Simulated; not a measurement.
## SrO(001) slab, 2 layers: the cell at rest

Aim: bring SrO(001) slab, 2 layers to small forces and stress, as phonons need.

Main program and level: unnamed code; DFT PBEsol, scalar-relativistic, plane waves, PAW; PAW set soft_1.

Most raw output is cut from this account.

**1. The structure**

The cell holds 4 atoms: 2 O and 2 Sr. Its edges and angles: a = 3.649 Å, b = 3.649 Å, c = 15.580 Å, α = 90.0°, β = 90.0°, γ = 90.0°. Vacuum lies along c.

**2. A coarse first look**

First a cheap look: the gap decides the mesh and the occupations, the pressure tells how far the cell has to move.

The program solves this slab on a cell height of its own, 29.0 Å, in place of the one typed.

input.yaml reads:

```yaml
crystal:
  lattice:
    - [2.58, 2.58, 0.0]
    - [-2.58, 2.58, 0.0]
    - [0.0, 0.0, 15.58]
  atoms:
    - { symbol: O, position: [0.5, 0.5, 0.417202] }
    - { symbol: O, position: [0.0, 0.0, 0.582798] }
    - { symbol: Sr, position: [0.0, 0.0, 0.417202] }
    - { symbol: Sr, position: [0.5, 0.5, 0.582798] }
  periodic: [true, true, false]
kpoints:
  mp_grid: { grid: [6, 6, 1] }
hamiltonian:
  xc: pbesol
  pseudopotentials: { kind: paw, paw: { folder: soft_1 }, xc_functional: pbe }
scf:
  occupations: { method: gaussian, width: 0.1 }
output:
  forces: true
  stress: true
  eigenvalues: true
```

The run is started by

```sh
$ dft run input.yaml --threads 8 --pin off --max-ram 16384MiB --backend cpu --events-out ev --progress --plain --runs-dir out
```

The job ended after 2.5 s (8 threads of Intel Xeon at 2.70GHz, shared host; peak memory 0.78 GiB).

A gap read on the k-mesh alone can miss the band edges.

Numbers from this step:

```
gap on the k-mesh  : 2.454 eV
direct gap on mesh : 2.454 eV
area per atom      : 3.328 Å²
```

The coarse mesh shows a gap of 2.45 eV.

**3. Rough relaxation**

A rough relaxation comes first, because large forces or stress need no tight tolerances yet.

The program solves this slab on a cell height of its own, 29.0 Å, in place of the one typed.

input.yaml, as its differences from that of step 2:

```diff
@@ -22 +22,6 @@
   eigenvalues: true
+relax:
+  adjacent_minimum: "off"
+  f_tol: 0.05
+  max_steps: 80
+  cell: { stress_2d_tol: 0.02 }
```

Run time: 17 s. Hardware: 8 threads; peak memory 0.8 GiB; 88 s of CPU time.

Relaxation path:

```csv
step,energy less that of the first step (eV),largest force component (eV/Å),volume (Å³)
1,0.0000,0.6427,385.54
2,-0.1615,0.5023,366.80
3,-0.1997,0.4153,359.18
4,-0.2156,0.0444,363.19
5,-0.2164,0.0095,362.36
6*,-0.2120,0.0097,362.36
7,-0.2121,0.0015,362.04
8*,-0.2121,0.0015,362.04
```

Relaxation steps marked * repeat the geometry before them on a plane-wave basis chosen anew for their cell, so energy and pressure can jump there.

Forces are held to the 16 operations that the run works with; a distortion that breaks them can't arise in this run.

```csv
cell as run,before,after,change
a (Å),3.649,3.536,-3.1 %
b (Å),3.649,3.536,-3.1 %
```

The atoms that moved most (Å, along periodic axes as changes of fractional coordinates times the final cell, across vacuum about the mean position):

```csv
atom,dx,dy,dz,length
O1,0.000,0.000,0.127,0.127
O2,0.000,0.000,-0.127,0.127
Sr4,0.000,0.000,-0.018,0.018
Sr3,0.000,0.000,0.018,0.018
```

Final coordinates:

```xyz
4
Lattice="2.5001 2.5001 0.0000 -2.5001 2.5001 0.0000 0.0000 0.0000 28.9600" Properties=species:S:1:pos:R:3
O     0.0000    2.5001    6.6270
O     0.0000    0.0000    8.9530
Sr    0.0000    0.0000    6.5176
Sr    0.0000    2.5001    9.0624
```

Numbers from this step:

```yaml
gap_on_the_k_mesh: 2.165 eV
direct_gap_on_mesh: 2.165 eV
area_per_atom: 3.125 Å²
```

The relaxation ends with a largest force component of 0.0015 eV/Å.

**4. Bringing the structure to rest**

The cell and atoms are relaxed, since residual forces and stress would shift the frequencies.

input.yaml reads:

```yaml
crystal:
  lattice:
    - [2.500126968, 2.500126968, 0.0]
    - [-2.500126968, 2.500126968, 0.0]
    - [0.0, 0.0, 28.95997136]
  atoms:
    - { symbol: O, position: [0.5, 0.5, 0.2288315406] }
    - { symbol: O, position: [0.0, 0.0, 0.3091524168] }
    - { symbol: Sr, position: [0.0, 0.0, 0.2250566617] }
    - { symbol: Sr, position: [0.5, 0.5, 0.3129272957] }
  periodic: [true, true, false]
kpoints:
  mp_grid: { grid: [6, 6, 1] }
hamiltonian:
  xc: pbesol
  pseudopotentials: { kind: paw, paw: { folder: soft_1 }, xc_functional: pbe }
scf:
  occupations: { method: gaussian, width: 0.02 }
output:
  forces: true
  stress: true
  eigenvalues: true
  write_density: true
  write_potential: true
  elf: true
  volumetric_format: npy
relax:
  adjacent_minimum: "off"
  f_tol: 0.005
  max_steps: 80
  cell: { stress_2d_tol: 0.02 }
```

Wall time 5.3 s (8 threads); peak memory 0.78 GiB.

Little changed from the start: no atom moved by 0.005 Å and no cell edge by 0.1 %.

Electrostatic potential energy in the ac plane at fractional y = 0.000, with atoms of O and Sr within 0.2 Å of it. With pseudopotentials it is smooth inside the atoms' cores, unlike the true potential.

Ten even steps from '_' (-27 eV) to '@' (1 eV), each cell a mean:
```
@@@@@@@@@@@@@@@@@@@@@@@@@@@@
@@@@@@@@@@@@@@@@@@@@@@@@@@@@
@@@@@@@@@@@@@@@@@@@@@@@@@@@@
@@@@@@@@@@@@@@@@@@@@@@@@@@@@
@@@@@@@@@@@@@@@@@@@@@@@@@@@@
@@@@@@@@@@@@@@@@@@@@@@@@@@@@
@@@@@@@@@@@@@@@@@@@@@@@@@@@@
@@@@@@@@@@@@@@@@@@@@@@@@@@@@
@@@@@@@@@@@@@@@@@@@@@@@@@@@@
@@@@@@@@@@@@@@@@@@@@@@@@@@@@
@@@@@@@@@@@@@@@@@@@@@@@@@@@@
@@@@@@@@@@@@@@@@@@@@@@@@@@@@
@@@@@@@@@@@@@@@@@@@@@@@@@@@@
@@@@@@@@@@@@@@@@@@@@@@@@@@@@
@@@@@@@@@@@@@@@@@@@@@@@@@@@@
@@@@@@@@@@@@@@@@@@@@@@@@@@@@
____--@@@@@@@@@@@@@@@@##::__
++**##%%@@@@@@@@@@@@%%%%##**
______..**%%%%@@%%##++..____
++++**##%%@@@@@@@@%%%%##**++
@@@@@@@@@@@@@@@@@@@@@@@@@@@@
@@@@@@@@@@@@@@@@@@@@@@@@@@@@
@@@@@@@@@@@@@@@@@@@@@@@@@@@@
@@@@@@@@@@@@@@@@@@@@@@@@@@@@
```
Columns run along a (3.5 Å; values clipped at the 3rd and 97th percentile), rows up along c (29.0 Å). Atoms in or near the plane, at fractional coordinates: O at (0.00, 0.31), Sr at (0.00, 0.23).

Valence density in the ac plane at fractional y = 0.000, with atoms of O and Sr within 0.2 Å of it. It is the smooth field of the valence electrons, not physical close to the nuclei.

Values in e/Å³, 24 rows by 14 columns, each cell a mean:
```
0.0 0.0 0.0 0.0 0.0 0.0 0.0 0.0 0.0 0.0 0.0 0.0 0.0 0.0
0.0 0.0 0.0 0.0 0.0 0.0 0.0 0.0 0.0 0.0 0.0 0.0 0.0 0.0
0.0 0.0 0.0 0.0 0.0 0.0 0.0 0.0 0.0 0.0 0.0 0.0 0.0 0.0
0.0 0.0 0.0 0.0 0.0 0.0 0.0 0.0 0.0 0.0 0.0 0.0 0.0 0.0
0.0 0.0 0.0 0.0 0.0 0.0 0.0 0.0 0.0 0.0 0.0 0.0 0.0 0.0
0.0 0.0 0.0 0.0 0.0 0.0 0.0 0.0 0.0 0.0 0.0 0.0 0.0 0.0
0.0 0.0 0.0 0.0 0.0 0.0 0.0 0.0 0.0 0.0 0.0 0.0 0.0 0.0
0.0 0.0 0.0 0.0 0.0 0.0 0.0 0.0 0.0 0.0 0.0 0.0 0.0 0.0
0.0 0.0 0.0 0.0 0.0 0.0 0.0 0.0 0.0 0.0 0.0 0.0 0.0 0.0
0.0 0.0 0.0 0.0 0.0 0.0 0.0 0.0 0.0 0.0 0.0 0.0 0.0 0.0
0.0 0.0 0.0 0.0 0.0 0.0 0.0 0.0 0.0 0.0 0.0 0.0 0.0 0.0
0.0 0.0 0.0 0.0 0.0 0.0 0.0 0.0 0.0 0.0 0.0 0.0 0.0 0.0
0.0 0.0 0.0 0.0 0.0 0.0 0.0 0.0 0.0 0.0 0.0 0.0 0.0 0.0
0.0 0.0 0.0 0.0 0.0 0.0 0.0 0.0 0.0 0.0 0.0 0.0 0.0 0.0
0.0 0.0 0.0 0.0 0.0 0.0 0.0 0.0 0.0 0.0 0.0 0.0 0.0 0.0
0.3 0.3 0.2 0.1 0.1 0.0 0.0 0.0 0.0 0.0 0.1 0.1 0.2 0.3
5.4 3.9 1.9 0.7 0.3 0.1 0.1 0.1 0.1 0.1 0.3 0.9 2.2 4.3
0.8 0.7 0.5 0.2 0.1 0.1 0.0 0.0 0.0 0.1 0.1 0.3 0.5 0.7
2.2 2.4 2.1 1.1 0.4 0.1 0.1 0.1 0.1 0.2 0.5 1.4 2.2 2.4
0.6 0.5 0.3 0.2 0.1 0.0 0.0 0.0 0.0 0.0 0.1 0.2 0.4 0.5
0.0 0.0 0.0 0.0 0.0 0.0 0.0 0.0 0.0 0.0 0.0 0.0 0.0 0.0
0.0 0.0 0.0 0.0 0.0 0.0 0.0 0.0 0.0 0.0 0.0 0.0 0.0 0.0
0.0 0.0 0.0 0.0 0.0 0.0 0.0 0.0 0.0 0.0 0.0 0.0 0.0 0.0
0.0 0.0 0.0 0.0 0.0 0.0 0.0 0.0 0.0 0.0 0.0 0.0 0.0 0.0
```
Columns run along a (3.5 Å), rows up along c (29.0 Å). Atoms in or near the plane, at fractional coordinates: O at (0.00, 0.31), Sr at (0.00, 0.23).

ELF in the ac plane at fractional y = 0.000, with atoms of O and Sr within 0.2 Å of it. It is the smooth field of the valence electrons, not physical close to the nuclei.

Ten even steps from '_' (0.00) to '@' (0.83), each cell a mean:
```
____________________________
____________________________
____________________________
____________________________
____________________________
____________________________
____________________________
____________________________
____________________________
____________________________
____________________________
____________________________
____________________________
____________________________
::::....______________....::
##****++--..______..--++****
##%%@@@@**::____..--##@@@@%%
****++--..__________::==++**
==**@@@@++..______..##@@@@**
****++--..__________..==++**
____________________________
____________________________
____________________________
____________________________
```
Columns run along a (3.5 Å), rows up along c (29.0 Å). Atoms in or near the plane, at fractional coordinates: O at (0.00, 0.31), Sr at (0.00, 0.23).

**5. Tight relaxation**

Phonons need a cell at rest on their own settings, so the relaxation is repeated with tight tolerances on forces and stress on the k mesh and occupations of the first response run.

input.yaml, as its differences from that of step 4:

```diff
@@ -12,3 +12,3 @@
 kpoints:
-  mp_grid: { grid: [6, 6, 1] }
+  mp_grid: { grid: [8, 8, 1] }
 hamiltonian:
@@ -17,3 +17,3 @@
 scf:
-  occupations: { method: gaussian, width: 0.02 }
+  occupations: { method: fixed }
 output:
@@ -28,4 +28,4 @@
   adjacent_minimum: "off"
-  f_tol: 0.005
-  max_steps: 80
-  cell: { stress_2d_tol: 0.02 }
+  f_tol: 0.001
+  max_steps: 60
+  cell: { stress_2d_tol: 0.002 }
```

The job ended after 11 s (8 threads; peak memory 0.85 GiB; 65 s of CPU time).

Little changed from the start: no atom moved by 0.005 Å and no cell edge by 0.1 %.

This step gave:

```
gap on the k-mesh  : 2.164 eV
direct gap on mesh : 2.164 eV
```

ELF in the ac plane at fractional y = 0.000, with atoms of O and Sr within 0.2 Å of it. It is the smooth field of the valence electrons, not physical close to the nuclei.

Ten even steps from '_' (0.00) to '@' (0.83), each cell a mean:
```
____________________________
____________________________
____________________________
____________________________
____________________________
____________________________
____________________________
____________________________
____________________________
____________________________
____________________________
____________________________
____________________________
____________________________
::::....______________....::
##****++--..______..--++****
##%%@@@@**::____..--##@@@@%%
****++--..__________::==++**
==**@@@@++..______..##@@@@**
****++--..__________..==++**
____________________________
____________________________
____________________________
____________________________
```
Columns run along a (3.5 Å), rows up along c (29.0 Å). Atoms in or near the plane, at fractional coordinates: O at (0.00, 0.31), Sr at (0.00, 0.23).

Valence density in the ac plane at fractional y = 0.000, with atoms of O and Sr within 0.2 Å of it. It is the smooth field of the valence electrons, not physical close to the nuclei.

Ten steps, logarithmic in the rise over the least value, from '_' (0.0 e/Å³) to '@' (5.4 e/Å³), each cell a mean:
```
____________________________
____________________________
____________________________
____________________________
____________________________
____________________________
____________________________
____________________________
____________________________
____________________________
____________________________
____________________________
____________________________
____________________________
____________________________
==----::....______....::--==
@@@@##++--::......::==**%%@@
**++==--::..........::--++++
%%%%%%**==::......::++##%%%%
++++==::..________....--==++
____________________________
____________________________
____________________________
____________________________
```
Columns run along a (3.5 Å), rows up along c (29.0 Å). Atoms in or near the plane, at fractional coordinates: O at (0.00, 0.31), Sr at (0.00, 0.23).

Electrostatic potential energy in the ac plane at fractional y = 0.000, with atoms of O and Sr within 0.2 Å of it. With pseudopotentials it is smooth inside the atoms' cores, unlike the true potential.

Ten even steps from '0' (-27 eV) to '9' (1 eV), each cell a mean:
```
99999999999999
99999999999999
99999999999999
99999999999999
99999999999999
99999999999999
99999999999999
99999999999999
99999999999999
99999999999999
99999999999999
99999999999999
99999999999999
99999999999999
99999999999999
99999999999999
00399999999720
56789999998876
00016889875100
55678999988765
99999999999999
99999999999999
99999999999999
99999999999999
```
Columns run along a (3.5 Å; values clipped at the 3rd and 97th percentile), rows up along c (29.0 Å). Atoms in or near the plane, at fractional coordinates: O at (0.00, 0.31), Sr at (0.00, 0.23).

The largest force component left is 0.017 meV/Å, within the tolerances set.

**6. What came out**

| Item | Value |
| --- | --- |
| space group after relaxation (within 0.01 Å) | P4/nmm |
| lattice constant a | 3.535 Å |
| lattice constant b | 3.535 Å |
| area per atom | 3.12 Å² |
| gap on the k-mesh | 2.16 eV |

**Reading.** The largest force component left is 0.017 meV/Å, within the tolerances set. The relaxation keeps the symmetry of its start, so it says nothing on stability against lower symmetry. The PAW files were made for PBE and serve the other functionals too. The starting cell was built on a prototype and not taken from a measurement.

[Logs are printed without paths, hosts, clocks, repeated set-up lines and the standing remarks that a program may print on its own settings, such as how far it seeks lower states.]

[Hosts, paths, dates, database ids (printed as entryN), source tags and the programs' standing remarks are cut or masked in the printed files.]
